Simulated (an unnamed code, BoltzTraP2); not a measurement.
**LiTlCl2 (invented, CuAu-ordered zincblende type): deformation potentials from strained cells**

Aim: how do the band edges of LiTlCl2 (invented, CuAu-ordered zincblende type) move and split under small strains? The cell was relaxed beforehand at this level; its volume lies 10.0 % under that of the starting entry.

Method: DFT PBEsol, scalar-relativistic, plane waves, PAW, in the unnamed code.

### 1. Starting point

Symmetry: P-4m2, No. 115, tetragonal system. Conventional cell: a = 4.147 Å, b = 4.147 Å, c = 6.795 Å, α = 90.00°, β = 90.00°, γ = 90.00°. Nearest to Li lie 4 Cl at 2.41 Å. Tl has 4 Cl at 3.01 Å nearest. Nearest to Cl lie 2 Li at 2.41 Å and 2 Tl at 3.01 Å. Farther neighbours and most contacts between anions are not listed.

As a file:

```cif
data_structure
_symmetry_space_group_name_H-M 'P 1'
_symmetry_Int_Tables_number 1
_cell_length_a 4.1473
_cell_length_b 4.1473
_cell_length_c 6.7949
_cell_angle_alpha 90.000
_cell_angle_beta 90.000
_cell_angle_gamma 90.000
_cell_volume 116.87
loop_
_atom_site_label
_atom_site_type_symbol
_atom_site_fract_x
_atom_site_fract_y
_atom_site_fract_z
_atom_site_occupancy
Li1 Li 0.00000 0.00000 0.00000 1
Tl2 Tl 0.50000 0.50000 0.50000 1
Cl3 Cl 0.00000 0.50000 0.17954 1
Cl4 Cl 0.50000 0.00000 0.82046 1
```

### 2. Tight relaxation

The runs that follow take small differences, which need a base closer to rest than an ordinary relaxation gives.

Input file input.yaml:

```yaml
crystal:
  lattice:
    - [4.1472811224, 0.0, 0.0]
    - [0.0, 4.1472811224, 0.0]
    - [0.0, 0.0, 6.7949241266]
  atoms:
    - { symbol: Li, position: [0.0, 0.0, 0.0] }
    - { symbol: Tl, position: [0.5, 0.5, 0.5] }
    - { symbol: Cl, position: [0.0, 0.5, 0.1795371458] }
    - { symbol: Cl, position: [0.5, 0.0, 0.8204628542] }
kpoints:
  mp_grid: { grid: [6, 6, 4] }
hamiltonian:
  xc: pbesol
scf:
  occupations: { method: fixed }
output:
  forces: true
  stress: true
  eigenvalues: true
  write_density: true
  write_potential: true
  elf: true
  volumetric_format: npy
relax:
  adjacent_minimum: "off"
  f_tol: 0.001
  max_steps: 60
  cell: { stress_tol: 0.01 }
```

The run is started by

```
> dft run input.yaml --threads 2 --pin off --max-ram 5120MiB --backend cpu --events-out ev --progress --plain --runs-dir out
```

Numbers of over 12 decimals in the logs are rounded to 6 here.

Log:

```text
Engine: dft, x86_64-unknown-linux-gnu
Pseudopotentials: kind: paw
Pseudopotential: Li, paw, valence charge 3, recommended cutoff 420 eV (normal), Li.paw
Pseudopotential: Tl, paw, valence charge 13, recommended cutoff 420 eV (normal), Tl.paw
Pseudopotential: Cl, paw, valence charge 7, recommended cutoff 420 eV (normal), Cl.paw
Functional definition: PBEsol
  exchange = pbesol_x
[...]
F+E_penalty+E_count = -13625.40014275 eV   max|allowed force component| = 3.629e-4 eV/Å   (the final SCF, on the basis selected at the relaxed cell)
  cell:  # Å, volume = 116.9528 Å³
    - [4.147496, 0.0, 0]
    - [0.0, 4.147496, 0.0]
    - [0, 0.0, 6.798903]
  atoms:
    - { symbol: Li, position: [0, 0.0, 0] }
    - { symbol: Tl, position: [0.5, 0.5, 0.500000] }
    - { symbol: Cl, position: [0, 0.5, 0.179764] }
    - { symbol: Cl, position: [0.5, 0.0, 0.820236] }
[key lines of the parts left out:]
SCF converged after 4 iterations
Free energy (F): -13625.400143 eV
Fermi energy:    1.872180 eV
P = ⅓ Tr σ = 0.0007 GPa (0.007 kbar)
```

Elapsed: 6.8 s, on 2 threads of Intel Xeon 6975P-C (Granite Rapids), shared host; peak memory 0.43 GiB.

Little changed from the start: no atom moved by 0.005 Å and no cell edge by 0.1 %.

Numbers from this step:

* free energy: -13625.4001 eV
* pressure: 7.10e-4 GPa
* energy per atom: -3406.3500 eV
* volume per atom: 29.24 Å³
* VBM k: -0.5, -0.5, -0.5
* CBM k: 0, -0.5, -0.5
* gap on the ground-state mesh: 2.878 eV
* direct gap on the ground-state mesh: 3.051 eV

### 3. Effective masses

The curvature is taken from levels at small steps around each extremum, in 13 directions and at two step lengths.

Input file input.yaml:

```yaml
crystal:
  lattice:
    - [4.1474957729, 0.0, 0.0]
    - [0.0, 4.1474957729, 0.0]
    - [0.0, 0.0, 6.798903344]
  atoms:
    - { symbol: Li, position: [0.0, 0.0, 0.0] }
    - { symbol: Tl, position: [0.5, 0.5, 0.5] }
    - { symbol: Cl, position: [0.0, 0.5, 0.1797636241] }
    - { symbol: Cl, position: [0.5, 0.0, 0.8202363759] }
kpoints:
  mp_grid: { grid: [6, 6, 4] }
hamiltonian:
  xc: pbesol
scf:
  occupations: { method: gaussian, width: 0.01 }
  n_extra_bands: 10
output:
  eigenvalues: true
  eigenstates:
    kpoints:
      - [0.0, -0.5, -0.5]
      - [0.005280756, -0.5, -0.5]
      - [0.0, -0.494719244, -0.5]
      - [0.0, -0.5, -0.491343367]
      - [0.003734058, -0.496265942, -0.5]
      - [0.003734058, -0.503734058, -0.5]
      - [0.003734058, -0.5, -0.493878836]
      - [0.003734058, -0.5, -0.506121164]
      [... 204 more points cut here ...]
checkpoint:
  read: start.run
  write: ck
  compress: false
  write_wavefunctions: false
  write_every: 100000
```

Log:

```text
Warning: checkpoint.read: basis.xc_grid differs: saved 2, current 1 (points along each axis for each point of the dense box; where the key is left out runs that use forces, runs that use the stress, dielectric runs by a finite field, finite-displacement phonons, runs of phonons.displacement_patterns under a GGA or a meta-GGA, phonons by method: dfpt, dielectric runs by the response, runs on support functions, runs on [...]
[...]
--- Band table (eV; the first three rows and the last of 30) ---
  k-point 0: bands = [... 11 lower, 0.0918, 0.6910, 0.6910, 0.8198, 6.2272, 7.8092, 7.8092, 7.9896, ... 6 higher]
  k-point 1: bands = [... 11 lower, -0.0863, 0.6279, 0.6279, 1.3124, 5.8894, 7.7529, 7.8889, 7.8889, ... 6 higher]
  k-point 2: bands = [... 11 lower, -0.0276, 0.5550, 0.5550, 1.6967, 5.5024, 7.6873, 7.9733, 7.9733, ... 6 higher]
  k-point 29: bands = [... 11 lower, -0.2975, -0.2975, -0.2474, 1.8722, 5.5361, 5.5361, 8.1669, 8.6882, ... 6 higher]
[key lines of the parts left out:]
SCF converged after 3 iterations
Free energy (F): -13625.400168 eV
Fermi energy:    3.310982 eV
```

It took 10 s on 2 threads; peak memory 0.57 GiB.

This step gave:

```yaml
free_energy: -13625.4002 eV
gap: 2.878 eV
least_direct_gap_at_the_extrema: 3.051 eV
```

Principal masses from central differences at 0.008 and 0.03 1/Å; none where several bands meet, where no mass tensor could be fitted or where the gap at the point is too small for a parabola. Band extrema:

```tsv
band	point	k1	k2	k3	valleys in the zone	degeneracy	E - E_VBM (eV)	direct gap there (eV)	m1 (m_e)	m2 (m_e)	m3 (m_e)	DOS mass of one valley (m_e)	conductivity mass (m_e)	non-parabolicity (1/eV)
conduction	R	0	-0.5	-0.5	2	1	2.878	3.836	0.486	1.33	3.25	1.28	0.962	-
conduction	Z	0	0	-0.5	1	1	3.63	3.806	0.405	0.458	0.458	0.44	0.439	-
valence	A	-0.5	-0.5	-0.5	1	1	0	3.664	0.594	1.46	1.46	1.08	0.983	-
valence	X	0	-0.5	0	2	1	-0.0758	3.051	0.518	1.98	2.91	1.44	1.08	-
```

The refined gap is 2.878 eV, within a few meV of the value on the ground-state mesh. Spin–orbit coupling is left out, and with these heavy atoms it can move the edges and change the masses.

### 4. Strained cell: uniform, +0.5 %

Uniform scaling of the cell gives the volume potentials and the stiffness against it.

The cell differs from the one that the last finished run ended in (a 4.147 → 4.168 Å, b 4.147 → 4.168 Å, c 6.799 → 6.833 Å).

Input file input.yaml:

```yaml
crystal:
  lattice:
    - [4.1682332518, 0.0, 0.0]
    - [0.0, 4.1682332518, 0.0]
    - [0.0, 0.0, 6.8328978608]
  atoms:
    - { symbol: Li, position: [0.0, 0.0, 0.0] }
    - { symbol: Tl, position: [0.5, 0.5, 0.5] }
    - { symbol: Cl, position: [0.0, 0.5, 0.1797636241] }
    - { symbol: Cl, position: [0.5, 0.0, 0.8202363759] }
kpoints:
  mp_grid: { grid: [4, 4, 4] }
hamiltonian:
  xc: pbesol
scf:
  occupations: { method: gaussian, width: 0.01 }
  n_extra_bands: 7
output:
  forces: true
  stress: true
  eigenvalues: true
  eigenstates: { kpoints: [[0.0, 0.5, 0.5], [0.5, 0.0, 0.5], [0.5, 0.5, 0.5]] }
  write_potential: true
  volumetric_format: npy
relax:
  adjacent_minimum: "off"
  f_tol: 0.002
  max_steps: 30
```

Log:

```text
[...]
k-point 17: bands = [... 11 lower, -0.3799, -0.3799, -0.3336, 1.7282, 5.4122, 5.4122, 8.0190, 8.5612, ... 3 higher]
--- Relaxed structure (3 steps of the walk, 3 accepted, 0 SCFs on fresh bases) ---
  F+E_penalty+E_count = -13625.39831857 eV   max|allowed force component| = 1.788e-3 eV/Å
  atoms:
    - { symbol: Li, position: [0, 0.0, 0.0] }
    - { symbol: Tl, position: [0.5, 0.5, 0.500000] }
    - { symbol: Cl, position: [0, 0.5, 0.180481] }
    - { symbol: Cl, position: [0.5, 0.0, 0.819519] }
[key lines of the parts left out:]
SCF converged after 2 iterations
Free energy (F): -13625.398319 eV
Fermi energy:    3.184755 eV
P = ⅓ Tr σ = -0.2736 GPa (-2.736 kbar)
```

Elapsed: 3.5 s, on 2 threads; peak memory 0.4 GiB.

No atom moved by 0.005 Å in the relaxation.

A gap read on the k-mesh alone can miss the band edges.

From the run's Fermi level; bands 1 to 15 are filled. Levels at the listed points:

```tsv
k1	k2	k3	band 13 (eV)	band 14 (eV)	band 15 (eV)	band 16 (eV)	band 17 (eV)	band 18 (eV)
0	0.5	0.5	-3.094	-2.699	-2.389	1.456	4.151	4.983
0.5	0	0.5	-3.094	-2.699	-2.389	1.456	4.151	4.983
0.5	0.5	0.5	-3.565	-3.518	-1.456	2.227	2.227	4.834
```

The pressure is -0.27 GPa.

### 5. Strained cell: uniform, -0.5 %

The same strain reversed: the difference of the two runs gives the linear term.

The cell differs from the one that the last finished run ended in (a 4.168 → 4.127 Å, b 4.168 → 4.127 Å, c 6.833 → 6.765 Å).

input.yaml: that of step 4 with these lines changed.

```diff
@@ -2,5 +2,5 @@
   lattice:
-    - [4.1682332518, 0.0, 0.0]
-    - [0.0, 4.1682332518, 0.0]
-    - [0.0, 0.0, 6.8328978608]
+    - [4.126758294, 0.0, 0.0]
+    - [0.0, 4.126758294, 0.0]
+    - [0.0, 0.0, 6.7649088273]
   atoms:
```

Log:

```text
[...]
Crystal: 4 atoms, lattice volume = 115.207 Å³
Basis set: ecut = 420 eV, 2271 PW (Γ), exchange–correlation on 60×60×96 points (8 copies of the dense FFT grid, shifted against one another)
Bands: 22, of which v1, the nominal top of the filled ones, is band 15 counted from 1 (14 counted from 0)
Symmetry: 8 space group operations
[...]
--- Relaxed structure (3 steps of the walk, 3 accepted, 0 SCFs on fresh bases) ---
  F+E_penalty+E_count = -13625.39821060 eV   max|allowed force component| = 1.414e-3 eV/Å
  atoms:
    - { symbol: Li, position: [0, 0.0, 0.0] }
    - { symbol: Tl, position: [0.500000, 0.500000, 0.500000] }
    - { symbol: Cl, position: [0, 0.500000, 0.179030] }
    - { symbol: Cl, position: [0.500000, 0.0, 0.820970] }
[key lines of the parts left out:]
SCF converged after 2 iterations
Free energy (F): -13625.398211 eV
Fermi energy:    3.440342 eV
P = ⅓ Tr σ = 0.2991 GPa (2.991 kbar)
```

It took 3.4 s on 2 threads; peak memory 0.43 GiB.

No atom moved by 0.005 Å in the relaxation.

From the run's Fermi level; bands 1 to 15 are filled. Levels at the listed points:

```tsv
k1	k2	k3	band 13 (eV)	band 14 (eV)	band 15 (eV)	band 16 (eV)	band 17 (eV)	band 18 (eV)
0	0.5	0.5	-3.148	-2.747	-2.405	1.42	4.216	5.065
0.5	0	0.5	-3.148	-2.747	-2.405	1.42	4.216	5.065
0.5	0.5	0.5	-3.653	-3.598	-1.42	2.222	2.222	4.876
```

The pressure is 0.30 GPa.

### 6. Strained cell: along x, +0.5 %

A stretch along x gives the potentials and stresses for that axis.

The cell differs from the one that the last finished run ended in (a 4.127 → 4.168 Å, b 4.127 → 4.147 Å, c 6.765 → 6.799 Å).

input.yaml: that of step 5 with these lines changed.

```diff
@@ -2,5 +2,5 @@
   lattice:
-    - [4.126758294, 0.0, 0.0]
-    - [0.0, 4.126758294, 0.0]
-    - [0.0, 0.0, 6.7649088273]
+    - [4.1682332518, 0.0, 0.0]
+    - [0.0, 4.1474957729, 0.0]
+    - [0.0, 0.0, 6.798903344]
   atoms:
```

Log:

```text
[...]
Crystal: 4 atoms, lattice volume = 117.538 Å³
Basis set: ecut = 420 eV, 2279 PW (Γ), exchange–correlation on 60×60×96 points (8 copies of the dense FFT grid, shifted against one another)
Bands: 22, of which v1, the nominal top of the filled ones, is band 15 counted from 1 (14 counted from 0)
Symmetry: 4 space group operations
[...]
k-point 26: bands = [... 11 lower, -0.3280, -0.3232, -0.2739, 1.8297, 5.4846, 5.5217, 8.1242, 8.6475, ... 3 higher]
--- Relaxed structure (4 steps of the walk, 4 accepted, 0 SCFs on fresh bases) ---
  F+E_penalty+E_count = -13625.39962408 eV   max|allowed force component| = 1.168e-4 eV/Å
  atoms:
    - { symbol: Li, position: [0.0, 0.0, -0.000295789] }
    - { symbol: Tl, position: [0.5, 0.5, 0.499649] }
    - { symbol: Cl, position: [0.0, 0.5, 0.180149] }
    - { symbol: Cl, position: [0.5, 0.0, 0.820498] }
[key lines of the parts left out:]
SCF converged after 4 iterations
Free energy (F): -13625.399624 eV
Fermi energy:    3.274030 eV
P = ⅓ Tr σ = -0.0813 GPa (-0.813 kbar)
```

Wall time 6 s (2 threads); peak memory 0.42 GiB; 11 s of CPU time.

Hardly anything moved in the relaxation; the energy changed by under 0.2 meV an atom.

From the run's Fermi level; bands 1 to 15 are filled. Levels at the listed points:

```tsv
k1	k2	k3	band 13 (eV)	band 14 (eV)	band 15 (eV)	band 16 (eV)	band 17 (eV)	band 18 (eV)
0	0.5	0.5	-3.115	-2.732	-2.399	1.444	4.168	4.976
0.5	0	0.5	-3.115	-2.716	-2.394	1.455	4.164	5.017
0.5	0.5	0.5	-3.597	-3.548	-1.444	2.211	2.248	4.85
```

### 7. Strained cell: along x, -0.5 %

The opposite sign, so that central differences cancel the even orders.

The cell differs from the one that the last finished run ended in (a 4.168 → 4.127 Å).

input.yaml: that of step 6 with these lines changed.

```diff
@@ -2,3 +2,3 @@
   lattice:
-    - [4.1682332518, 0.0, 0.0]
+    - [4.126758294, 0.0, 0.0]
     - [0.0, 4.1474957729, 0.0]
```

Log:

```text
[...]
Crystal: 4 atoms, lattice volume = 116.368 Å³
Basis set: ecut = 420 eV, 2271 PW (Γ), exchange–correlation on 60×60×96 points (8 copies of the dense FFT grid, shifted against one another)
Bands: 22, of which v1, the nominal top of the filled ones, is band 15 counted from 1 (14 counted from 0)
Symmetry: 4 space group operations
[...]
k-point 26: bands = [... 11 lower, -0.2711, -0.2656, -0.2196, 1.9157, 5.5499, 5.5886, 8.2100, 8.7194, ... 3 higher]
--- Relaxed structure (4 steps of the walk, 4 accepted, 0 SCFs on fresh bases) ---
  F+E_penalty+E_count = -13625.39961130 eV   max|allowed force component| = 4.816e-4 eV/Å
  atoms:
    - { symbol: Li, position: [0, 0, 0.000301334] }
    - { symbol: Tl, position: [0.500000, 0.5, 0.500374] }
    - { symbol: Cl, position: [0, 0.5, 0.179365] }
    - { symbol: Cl, position: [0.500000, 0, 0.819960] }
[key lines of the parts left out:]
SCF converged after 4 iterations
Free energy (F): -13625.399611 eV
Fermi energy:    3.342782 eV
P = ⅓ Tr σ = 0.0884 GPa (0.884 kbar)
```

Elapsed: 6.2 s, on 2 threads; peak memory 0.44 GiB; 12 s of CPU time.

Hardly anything moved in the relaxation; the energy changed by under 0.2 meV an atom.

From the run's Fermi level; bands 1 to 15 are filled. Levels at the listed points:

```tsv
k1	k2	k3	band 13 (eV)	band 14 (eV)	band 15 (eV)	band 16 (eV)	band 17 (eV)	band 18 (eV)
0	0.5	0.5	-3.121	-2.707	-2.389	1.439	4.205	5.079
0.5	0	0.5	-3.121	-2.725	-2.394	1.427	4.208	5.038
0.5	0.5	0.5	-3.608	-3.562	-1.427	2.207	2.246	4.867
```

(Continued in part 2 of 2.)

[Launcher and loader lines and one remark on files are left out of these logs.]

[Logs are printed without paths, hosts, clocks, repeated set-up lines and the standing remarks that a program may print on its own settings, such as how far it seeks lower states.]

[Hosts, paths, dates, database ids (printed as entryN), source tags and the programs' standing remarks are cut or masked in the printed files.]
